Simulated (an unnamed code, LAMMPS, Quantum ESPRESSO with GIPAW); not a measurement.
# Si5Al2Ca4O11N4: from melt to NMR spectrum, part 2 of 3

LAMMPS, the unnamed code and Quantum ESPRESSO with GIPAW; PBE.

So far: A classical quench; Relaxation by DFT.

### Step 3. Field gradients

Nuclei with spin above ½ feel the field gradient, which sets the width and offset of their lines. It is a ground-state property, so one SCF run gives it.

This step: DFT, PBE, plane waves, default PAW files, scalar-relativistic, field gradients, on the relaxed atoms.

The input, input.yaml:

```yaml
crystal:
  lattice:
    - [7.22926417, -0.00456602, 0.10533115]
    - [-0.00456602, 7.04033648, -0.17649243]
    - [0.10533115, -0.17649243, 6.88309876]
  atoms:
    - { symbol: Si, position: [0.90984217, 0.03936903, 0.47012086] }
    - { symbol: Si, position: [0.25375985, 0.73923631, 0.84968529] }
    - { symbol: Si, position: [0.17400929, 0.33281732, 0.30811679] }
    - { symbol: Si, position: [0.31297236, 0.07434933, 0.5868554] }
    - { symbol: Si, position: [0.47979937, 0.47868138, 0.55844418] }
    - { symbol: Al, position: [0.84358201, 0.62152299, 0.2870635] }
    - { symbol: Al, position: [0.2241583, 0.75262776, 0.33652664] }
    - { symbol: Ca, position: [0.54772597, 0.97954557, 0.13573321] }
    - { symbol: Ca, position: [0.04836183, 0.24455655, 0.88243271] }
    - { symbol: Ca, position: [0.82523317, 0.73169792, 0.74732354] }
    - { symbol: Ca, position: [0.48873294, 0.47721654, 0.06621263] }
    - { symbol: O, position: [0.45413445, 0.62002255, 0.76231341] }
    - { symbol: O, position: [0.39671452, 0.92230512, 0.41777658] }
    - { symbol: O, position: [0.99623704, 0.43063813, 0.20794295] }
    - { symbol: O, position: [0.30246783, 0.74385389, 0.08483636] }
    - { symbol: O, position: [0.77453743, 0.10664668, 0.30254232] }
    - { symbol: O, position: [0.08924814, 0.58572133, 0.81267362] }
    - { symbol: O, position: [0.83166315, 0.04871634, 0.70219291] }
    - { symbol: O, position: [0.29446629, 0.22959956, 0.12365764] }
    - { symbol: O, position: [0.45604681, 0.25972408, 0.63590271] }
    - { symbol: O, position: [0.71784428, 0.68469139, 0.08414584] }
    - { symbol: O, position: [0.68864312, 0.53493285, 0.48152908] }
    - { symbol: "N", position: [0.98422462, 0.80491593, 0.41294117] }
    - { symbol: "N", position: [0.3181811, 0.51555779, 0.39200102] }
    - { symbol: "N", position: [0.11674351, 0.18280755, 0.49119608] }
    - { symbol: "N", position: [0.25080445, 0.96568008, 0.78867255] }
  symmetry: { detect: false }
kpoints:
  mp_grid: { grid: [2, 2, 2] }
scf:
  occupations: { method: fixed }
hamiltonian:
  xc: pbe
  pseudopotentials: { kind: paw, frozen_core: stored }
output:
  forces: true
  stress: true
  efg:
    quadrupole_moments_barn: { Al: 0.1466, Ca: -0.0408, O: -0.02558, "N": 0.02044 }
```

Run with:

```console
> dft run input.yaml --threads 2 --pin off --max-ram 5120MiB --backend cpu --events-out ev --progress --plain --runs-dir out
```

Log:

```text
[... set-up, SCF cycles and energies left out ...]
--- PAW observables at the nuclei: V_zz in 10²¹ V/m², potentials from the cell's mean, atoms counted from 1 ---
  atom   1  Si V_zz =    -2.557681   η = 0.9163   by run symmetry: not_imposed
            electrostatic potential = -1358.031903 V   contact ρ = none
  atom   2  Si V_zz =    -5.642297   η = 0.7497   by run symmetry: not_imposed
            electrostatic potential = -1357.341954 V   contact ρ = none
  atom   3  Si V_zz =    -1.752750   η = 0.1371   by run symmetry: not_imposed
            electrostatic potential = -1357.647606 V   contact ρ = none
  atom   4  Si V_zz =    -3.285921   η = 0.8125   by run symmetry: not_imposed
            electrostatic potential = -1357.367519 V   contact ρ = none
  atom   5  Si V_zz =    +2.598200   η = 0.9405   by run symmetry: not_imposed
            electrostatic potential = -1356.664646 V   contact ρ = none
  atom   6  Al V_zz =    -2.570729   η = 0.7128   by run symmetry: not_imposed   C_q = -9.1126 MHz
            electrostatic potential = -1228.387065 V   contact ρ = none
  atom   7  Al V_zz =    -3.210437   η = 0.5087   by run symmetry: not_imposed   C_q = -11.3803 MHz
            electrostatic potential = -1228.217695 V   contact ρ = none
  atom   8  Ca V_zz =    -4.289521   η = 0.8757   by run symmetry: not_imposed   C_q = +4.2318 MHz
            electrostatic potential = -2213.927338 V   contact ρ = none
  atom   9  Ca V_zz =    -4.437257   η = 0.9659   by run symmetry: not_imposed   C_q = +4.3775 MHz
            electrostatic potential = -2213.341138 V   contact ρ = none
  atom  10  Ca V_zz =    -2.383630   η = 0.8618   by run symmetry: not_imposed   C_q = +2.3515 MHz
            electrostatic potential = -2214.078848 V   contact ρ = none
  atom  11  Ca V_zz =    -8.363641   η = 0.2390   by run symmetry: not_imposed   C_q = +8.2511 MHz
            electrostatic potential = -2213.713867 V   contact ρ = none
  atom  12  O  V_zz =    +7.480603   η = 0.5755   by run symmetry: not_imposed   C_q = -4.6269 MHz
            electrostatic potential = -620.357394 V   contact ρ = none
  atom  13  O  V_zz =    +5.241027   η = 0.8886   by run symmetry: not_imposed   C_q = -3.2417 MHz
            electrostatic potential = -621.300472 V   contact ρ = none
  atom  14  O  V_zz =    +6.121983   η = 0.7850   by run symmetry: not_imposed   C_q = -3.7866 MHz
            electrostatic potential = -621.402223 V   contact ρ = none
  atom  15  O  V_zz =    +6.046538   η = 0.3770   by run symmetry: not_imposed   C_q = -3.7399 MHz
            electrostatic potential = -621.107447 V   contact ρ = none
  atom  16  O  V_zz =    +6.077864   η = 0.3454   by run symmetry: not_imposed   C_q = -3.7593 MHz
            electrostatic potential = -622.745876 V   contact ρ = none
  atom  17  O  V_zz =    +6.093353   η = 0.4743   by run symmetry: not_imposed   C_q = -3.7689 MHz
            electrostatic potential = -622.020263 V   contact ρ = none
  atom  18  O  V_zz =    +5.995053   η = 0.3435   by run symmetry: not_imposed   C_q = -3.7081 MHz
            electrostatic potential = -622.269038 V   contact ρ = none
  atom  19  O  V_zz =    +4.407405   η = 0.6779   by run symmetry: not_imposed   C_q = -2.7261 MHz
            electrostatic potential = -621.795721 V   contact ρ = none
  atom  20  O  V_zz =    +9.200718   η = 0.3314   by run symmetry: not_imposed   C_q = -5.6908 MHz
            electrostatic potential = -620.639193 V   contact ρ = none
  atom  21  O  V_zz =    +3.057984   η = 0.8111   by run symmetry: not_imposed   C_q = -1.8914 MHz
            electrostatic potential = -622.083158 V   contact ρ = none
  atom  22  O  V_zz =    +7.177002   η = 0.4680   by run symmetry: not_imposed   C_q = -4.4391 MHz
            electrostatic potential = -621.001989 V   contact ρ = none
  atom  23  N  V_zz =    -2.443411   η = 0.8587   by run symmetry: not_imposed   C_q = -1.2076 MHz
            electrostatic potential = -514.456818 V   contact ρ = none
  atom  24  N  V_zz =    -2.829649   η = 0.8479   by run symmetry: not_imposed   C_q = -1.3985 MHz
            electrostatic potential = -513.838430 V   contact ρ = none
  atom  25  N  V_zz =    -3.611518   η = 0.1811   by run symmetry: not_imposed   C_q = -1.7849 MHz
            electrostatic potential = -513.668151 V   contact ρ = none
  atom  26  N  V_zz =    +3.446339   η = 0.2998   by run symmetry: not_imposed   C_q = +1.7033 MHz
            electrostatic potential = -514.492289 V   contact ρ = none
```

Elapsed: 12 s, on 2 threads of Intel Xeon at 2.30GHz, shared host; peak memory 0.83 GiB.

The largest coupling is 11.4 MHz, on Al7 (Al[4]).

### Step 4. The SCF step for GIPAW

The magnetic response is built on the occupied wave functions of its own program, converged tightly since errors pass straight into the currents.

A patched development version of Quantum ESPRESSO. The PAW files were made with ld1.x from the pslibrary 1.0.0 recipes, with GIPAW reconstruction switched on.

The input, scf.in:

```
&control
  calculation = 'scf'
  prefix = 'x'
  outdir = './tmp/'
  pseudo_dir = './'
/
&system
  ibrav = 0
  nat = 26
  ntyp = 5
  ecutwfc = 50
  ecutrho = 340
  nbnd = 76
  nosym = .true.
/
&electrons
  conv_thr = 1.0d-09
  mixing_beta = 0.7
  electron_maxstep = 100
/
ATOMIC_SPECIES
  Si 28.085 Si.pbe-n-kjpaw_psl.1.0.0-gipaw.UPF
  Al 26.982 Al.pbe-n-kjpaw_psl.1.0.0-gipaw.UPF
  Ca 40.078 Ca.pbe-spn-kjpaw_psl.1.0.0-gipaw.UPF
  O 15.999 O.pbe-n-kjpaw_psl.1.0.0-gipaw.UPF
  N 14.007 N.pbe-n-kjpaw_psl.1.0.0-gipaw.UPF
CELL_PARAMETERS angstrom
  7.22926417 -0.00456602 0.10533115
  -0.00456602 7.04033648 -0.17649243
  0.10533115 -0.17649243 6.88309876
ATOMIC_POSITIONS crystal
  Si 0.90984217 0.03936903 0.47012086
  Si 0.25375985 0.73923631 0.84968529
  Si 0.17400929 0.33281732 0.30811679
  Si 0.31297236 0.07434933 0.58685540
  Si 0.47979937 0.47868138 0.55844418
  Al 0.84358201 0.62152299 0.28706350
  Al 0.22415830 0.75262776 0.33652664
  Ca 0.54772597 0.97954557 0.13573321
  Ca 0.04836183 0.24455655 0.88243271
  Ca 0.82523317 0.73169792 0.74732354
  Ca 0.48873294 0.47721654 0.06621263
  O 0.45413445 0.62002255 0.76231341
  O 0.39671452 0.92230512 0.41777658
  O 0.99623704 0.43063813 0.20794295
  O 0.30246783 0.74385389 0.08483636
  O 0.77453743 0.10664668 0.30254232
  O 0.08924814 0.58572133 0.81267362
  O 0.83166315 0.04871634 0.70219291
  O 0.29446629 0.22959956 0.12365764
  O 0.45604681 0.25972408 0.63590271
  O 0.71784428 0.68469139 0.08414584
  O 0.68864312 0.53493285 0.48152908
  N 0.98422462 0.80491593 0.41294117
  N 0.31818110 0.51555779 0.39200102
  N 0.11674351 0.18280755 0.49119608
  N 0.25080445 0.96568008 0.78867255
K_POINTS automatic
  2 2 2 1 1 1
```

Run with:

```console
> mpirun -np 4 pw.x -nk 2 -in scf.in > scf.out
```

Log:

```text
bravais-lattice index     =            0
     lattice parameter (alat)  =      13.6628  a.u.
     unit-cell volume          =    2362.0658 (a.u.)^3
     number of atoms/cell      =           26
     number of atomic types    =            5
     number of electrons       =       152.00
     number of Kohn-Sham states=           76
     kinetic-energy cutoff     =      50.0000  Ry
     charge density cutoff     =     340.0000  Ry
     scf convergence threshold =      1.0E-09
     mixing beta               =       0.7000
     number of iterations used =            8  plain     mixing
     Exchange-correlation= SLA-PW-PBX-PBC
                           (   1   4   3   4   0   0   0)
[...]
Si                4.00    28.08500     Si( 1.00)
     Al                3.00    26.98200     Al( 1.00)
     Ca               10.00    40.07800     Ca( 1.00)
     O                 6.00    15.99900     O ( 1.00)
     N                 5.00    14.00700     N ( 1.00)

     No symmetry found
[...]
number of k points=     4
[...]
Dense  grid:   249981 G-vectors     FFT dimensions: (  81,  80,  80)

     Smooth grid:   112761 G-vectors     FFT dimensions: (  64,  60,  60)

     Check: negative core charge=   -0.000004

     Initial potential from superposition of free atoms

     starting charge     151.9732, renormalised to     152.0000
     Starting wfcs are  120 randomized atomic wfcs

     Self-consistent Calculation

     iteration #  1     ecut=    50.00 Ry     beta= 0.70
     Davidson diagonalization with overlap
     ethr =  1.00E-02,  avg # of iterations =  2.0

     total energy              =   -1415.22686140 Ry
     estimated scf accuracy    <       9.12194934 Ry

     iteration #  2     ecut=    50.00 Ry     beta= 0.70
     Davidson diagonalization with overlap
     ethr =  6.00E-03,  avg # of iterations =  7.5

     total energy              =   -1419.23728920 Ry
     estimated scf accuracy    <       7.68141828 Ry

     iteration #  3     ecut=    50.00 Ry     beta= 0.70
     Davidson diagonalization with overlap
     ethr =  5.05E-03,  avg # of iterations =  2.0

     total energy              =   -1419.10610821 Ry
     estimated scf accuracy    <       1.75461033 Ry

     iteration #  4     ecut=    50.00 Ry     beta= 0.70
     Davidson diagonalization with overlap
     ethr =  1.15E-03,  avg # of iterations =  8.2

     total energy              =   -1420.89852333 Ry
     estimated scf accuracy    <       1.81539507 Ry

     iteration #  5     ecut=    50.00 Ry     beta= 0.70
     Davidson diagonalization with overlap
     ethr =  1.15E-03,  avg # of iterations =  1.0

     total energy              =   -1420.48395582 Ry
     estimated scf accuracy    <       1.04215832 Ry

     iteration #  6     ecut=    50.00 Ry     beta= 0.70
     Davidson diagonalization with overlap
     ethr =  6.86E-04,  avg # of iterations =  4.5

     total energy              =   -1420.83691926 Ry
     estimated scf accuracy    <       0.04804508 Ry

[...]
total energy              =   -1420.83888908 Ry
[...]
iteration # 30     ecut=    50.00 Ry     beta= 0.70
     Davidson diagonalization with overlap
     ethr =  2.86E-12,  avg # of iterations =  2.0

     total energy              =   -1420.83888907 Ry
     estimated scf accuracy    <          4.0E-09 Ry

     iteration # 31     ecut=    50.00 Ry     beta= 0.70
     Davidson diagonalization with overlap
     ethr =  2.63E-12,  avg # of iterations =  4.5

     total energy              =   -1420.83888908 Ry
     estimated scf accuracy    <          1.4E-09 Ry

     iteration # 32     ecut=    50.00 Ry     beta= 0.70
     Davidson diagonalization with overlap
     ethr =  8.98E-13,  avg # of iterations =  2.5

     End of self-consistent calculation
     [one-electron energies left out]

!    total energy              =   -1420.83888907 Ry
     total all-electron energy =    -11411.448764 Ry
     estimated scf accuracy    <          8.3E-10 Ry

     The total energy is the sum of the following terms:
     one-electron contribution =    -303.45204566 Ry
     hartree contribution      =     235.06647382 Ry
     xc contribution           =    -192.46021036 Ry
     ewald contribution        =    -535.58541670 Ry
     one-center paw contrib.   =    -624.40769017 Ry

     convergence has been achieved in  32 iterations
[...]
JOB DONE.
```

### Step 5. GIPAW: job nmr

A weak, long-wave magnetic field induces currents, and the field that they make at each nucleus is its shielding.

The input, nmr.in:

```
&inputgipaw
  job = 'nmr'
  prefix = 'x'
  tmp_dir = './tmp/'
  restart_mode = 'from_scratch'
  verbosity = 'low'
  q_gipaw = 0.01
  spline_ps = .true.
  conv_threshold = 1.0d-12
  use_nmr_macroscopic_shape = .false.
  pawproj(1) = .true.
  pawproj(2) = .true.
  pawproj(3) = .true.
  pawproj(4) = .true.
  pawproj(5) = .true.
/
```

Run with:

```console
> mpirun -np 4 gipaw.x -in nmr.in > nmr.out
```

Log:

```text
[banner, memory and clock lines left out]
[a note of our patched build left out]

     Parallelizing q-star over 1 images

     IMPORTANT: XC functional enforced from input :
     Exchange-correlation= PBE
                           (   1   4   3   4   0   0   0)
     Any further DFT definition will be discarded
     Please, verify this is what you really want

     Check: negative core charge=   -0.000004
[...]
projs nearly linearly dependent: l=0  n1,n2= 1, 2  s=  0.99170024
[...]
alpha_pv=     78.5081 eV

     spline_ps is .false., expect some extrapolation errors

     q-space interpolation up to    60.00 Rydberg

     GIPAW job: nmr
     NMR macroscopic correction: no
[...]
Computing the magnetic susceptibility     isolve=0    ethr=  0.1000E-11
     Starting from scratch
     k-point #    1 of     4      pool #  1
[...]
End of magnetic susceptibility calculation

     f-sum rule (1st term):
          -148.3411          0.0065          0.0083
             0.0072       -148.3259         -0.0039
             0.0103         -0.0034       -148.3406

     f-sum rule (2nd term):
            -3.4843         -0.0071         -0.0071
            -0.0071         -3.4913         -0.0008
            -0.0080         -0.0013         -3.4642

     f-sum rule (should be  -151.8616):
          -151.8255         -0.0006          0.0012
             0.0001       -151.8172         -0.0047
             0.0023         -0.0047       -151.8047

[... susceptibilities left out ...]
     Contributions to the NMR chemical shifts: -------------------------------

     Macroscopic shape contribution in ppm:                    0.00
             0.0000          0.0000          0.0000
             0.0000          0.0000          0.0000
             0.0000          0.0000          0.0000

     Core contribution in ppm:

     Atom  1  Si  pos: (  0.916570  0.026285  0.459856)  core sigma:         837.79
     Atom  2  Si  pos: (  0.265645  0.698939  0.794564)  core sigma:         837.79
     Atom  3  Si  pos: (  0.178269  0.316454  0.287742)  core sigma:         837.79
     Atom  4  Si  pos: (  0.321442  0.057875  0.561440)  core sigma:         837.79
     Atom  5  Si  pos: (  0.487582  0.452187  0.526952)  core sigma:         837.79
     Atom  6  Al  pos: (  0.847282  0.597676  0.270406)  core sigma:         766.76
     Atom  7  Al  pos: (  0.228562  0.724524  0.305272)  core sigma:         766.76
     Atom  8  Ca  pos: (  0.549027  0.950186  0.113288)  core sigma:        1265.05
     Atom  9  Ca  pos: (  0.061058  0.216568  0.834824)  core sigma:        1265.05
     Atom 10  Ca  pos: (  0.835571  0.693736  0.705624)  core sigma:        1265.05
     Atom 11  Ca  pos: (  0.489344  0.462771  0.058506)  core sigma:        1265.05
     Atom 12  O   pos: (  0.464800  0.584859  0.717214)  core sigma:         271.07
     Atom 13  O   pos: (  0.402176  0.887657  0.380995)  core sigma:         271.07
     Atom 14  O   pos: (  0.998889  0.413634  0.201966)  core sigma:         271.07
     Atom 15  O   pos: (  0.303202  0.722075  0.067014)  core sigma:         271.07
     Atom 16  O   pos: (  0.778795  0.095974  0.296705)  core sigma:         271.07
[...]
Atom 22  O   pos: (  0.695247  0.508708  0.455397)  core sigma:         271.07
     Atom 23  N   pos: (  0.989628  0.773095  0.387816)  core sigma:         235.78
     Atom 24  N   pos: (  0.323533  0.492261  0.365241)  core sigma:         235.78
     Atom 25  N   pos: (  0.123772  0.165947  0.464864)  core sigma:         235.78
     Atom 26  N   pos: (  0.261658  0.920933  0.730909)  core sigma:         235.78

     Bare contribution in ppm:

     Atom  1  Si  pos: (  0.916570  0.026285  0.459856)  bare sigma:         -28.71
[...]
Atom  2  Si  pos: (  0.265645  0.698939  0.794564)  bare sigma:         -27.72
[...]
Atom  2  Si  pos: (  0.265645  0.698939  0.794564)  Total sigma:         400.32
[...]
Si      2    anisotropy:    132.66    eta:    0.4685
[...]
Atom  3  Si  pos: (  0.178269  0.316454  0.287742)  Total sigma:         377.63
[...]
Si      3    anisotropy:    -39.05    eta:    0.5653
[...]
Atom  4  Si  pos: (  0.321442  0.057875  0.561440)  Total sigma:         387.92
[...]
Si      4    anisotropy:     74.51    eta:    0.3273
[...]
Atom  5  Si  pos: (  0.487582  0.452187  0.526952)  Total sigma:         398.88
[...]
Si      5    anisotropy:    -39.61    eta:    0.9737
[...]
Atom  6  Al  pos: (  0.847282  0.597676  0.270406)  Total sigma:         475.54
[...]
Al      6    anisotropy:     58.72    eta:    0.7149
[...]
Atom  7  Al  pos: (  0.228562  0.724524  0.305272)  Total sigma:         469.41
[...]
Al      7    anisotropy:     83.35    eta:    0.3094
[...]
Atom  8  Ca  pos: (  0.549027  0.950186  0.113288)  Total sigma:        1069.06
[...]
Ca      8    anisotropy:    -68.57    eta:    0.8273
[...]
Atom  9  Ca  pos: (  0.061058  0.216568  0.834824)  Total sigma:        1082.52
[...]
Ca      9    anisotropy:     69.17    eta:    0.8206
[...]
Atom 10  Ca  pos: (  0.835571  0.693736  0.705624)  Total sigma:        1029.00
[...]
Ca     10    anisotropy:    112.83    eta:    0.3274
[...]
Atom 11  Ca  pos: (  0.489344  0.462771  0.058506)  Total sigma:         997.33
[...]
Ca     11    anisotropy:    247.50    eta:    0.3286
[...]
Atom 12  O   pos: (  0.464800  0.584859  0.717214)  Total sigma:         140.37
[...]
O      12    anisotropy:     23.06    eta:    0.4967
[...]
Atom 13  O   pos: (  0.402176  0.887657  0.380995)  Total sigma:         132.96
[...]
O      13    anisotropy:     82.03    eta:    0.4683
[...]
Atom 14  O   pos: (  0.998889  0.413634  0.201966)  Total sigma:         156.20
[...]
O      14    anisotropy:    -23.54    eta:    0.3523
[...]
Atom 15  O   pos: (  0.303202  0.722075  0.067014)  Total sigma:         125.02
[...]
O      15    anisotropy:    -59.20    eta:    0.4308
[...]
Atom 16  O   pos: (  0.778795  0.095974  0.296705)  Total sigma:          63.49
[...]
O      16    anisotropy:    160.09    eta:    0.3816
[...]
Atom 17  O   pos: (  0.100708  0.550459  0.760680)  Total sigma:          72.54
[...]
O      17    anisotropy:     86.27    eta:    0.9266
[...]
Atom 18  O   pos: (  0.841774  0.029772  0.679425)  Total sigma:          43.86
[...]
O      18    anisotropy:   -136.46    eta:    0.6077
[...]
Atom 19  O   pos: (  0.296091  0.220371  0.116409)  Total sigma:          45.69
[...]
O      19    anisotropy:   -117.72    eta:    0.5276
[...]
Atom 20  O   pos: (  0.465098  0.237099  0.605693)  Total sigma:         160.73
[...]
O      20    anisotropy:     25.17    eta:    0.4135
[...]
Atom 21  O   pos: (  0.718561  0.664220  0.073852)  Total sigma:          33.03
[...]
O      21    anisotropy:   -103.11    eta:    0.8660
[...]
Atom 22  O   pos: (  0.695247  0.508708  0.455397)  Total sigma:         156.08
[...]
O      22    anisotropy:    -36.01    eta:    0.9011
[...]
Atom 23  N   pos: (  0.989628  0.773095  0.387816)  Total sigma:         150.07
[...]
N      23    anisotropy:     10.52    eta:    0.2858
[...]
Atom 24  N   pos: (  0.323533  0.492261  0.365241)  Total sigma:         141.95
[...]
N      24    anisotropy:    -22.58    eta:    0.4378
[...]
Atom 25  N   pos: (  0.123772  0.165947  0.464864)  Total sigma:         131.82
[...]
N      25    anisotropy:    -12.21    eta:    0.5427
[...]
Atom 26  N   pos: (  0.261658  0.920933  0.730909)  Total sigma:         124.99
[...]
N      26    anisotropy:     16.72    eta:    0.4037
[...]
```

This build of gipaw.x prints that it isn't audited and that its numbers are no references by themselves.

The f-sum rule, a check on cutoff and mesh, is missed by at most 0.057 electrons on its diagonal, or 0.002 an atom.

[end of part 2 of 3]

[Banner, clock, file and message-heading lines were taken out of the pw.x and gipaw.x logs.]

[Logs are printed without paths, hosts, clocks, repeated set-up lines and the standing remarks that a program may print on its own settings, such as how far it seeks lower states.]

[Hosts, paths, dates, database ids (printed as entryN), source tags and the programs' standing remarks are cut or masked in the printed files.]

[Where a shifted k mesh is named, it is that of the shielding runs; field gradients and relaxations by the unnamed code can have run on the unshifted mesh.]

[This study's Quantum ESPRESSO runs used a patched development version (8.0dev).]
